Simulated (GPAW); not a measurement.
Computed results, one entry a study.

### Zr2NOS MXene monolayer: work function by functional and basis

The cell holds 5 atoms: 1 S, 2 Zr, 1 N and 1 O. Its edges and angles: a = 3.304 Å, b = 3.304 Å, c = 19.233 Å, α = 90.0°, β = 90.0°, γ = 120.0°. Vacuum lies along c.

```
method                              : GPAW, PAW setups; slab in vacuum (and 2 further levels or steps)
program                             : GPAW 26.7.0
settings of one run                 : mode pw, cutoff 500 eV, PBE, k mesh (12, 12), fermi-dirac smearing, smearing width 0.05 eV, nbands 160, dipole on, probe 4.8 Å, vac 7 Å
cost                                : 10 runs, 37 min in all on 1 thread of Arm Neoverse V1, shared host (the runs of this entry)
notes                               : The relaxation of atoms and cell ran in a fully periodic cell without the dipole layer, so the atoms of this polar layer felt a small spurious field. The cell holds an odd number of electrons, so without spin polarisation it must come out metallic and without a moment, whatever its true state. The layer’s cell and atoms come from the relaxation; spin-orbit coupling and temperature are left out.
work function, upper and lower face : 4.527 and 5.672 eV
dipole along the normal             : 0.0599 e Å
```

With plane waves and PBE the work function is 4.53 eV on the upper face and 5.67 eV on the lower. The two faces differ by 1.1 eV, the step that the slab's dipole makes (e p/(ε0 A) gives 1.1 eV), so the dipole layer is needed.

[Logs are printed without paths, hosts, clocks, repeated set-up lines and the standing remarks that a program may print on its own settings, such as how far it seeks lower states.]

[Hosts, paths, dates, database ids (printed as entryN), source tags and the programs' standing remarks are cut or masked in the printed files.]
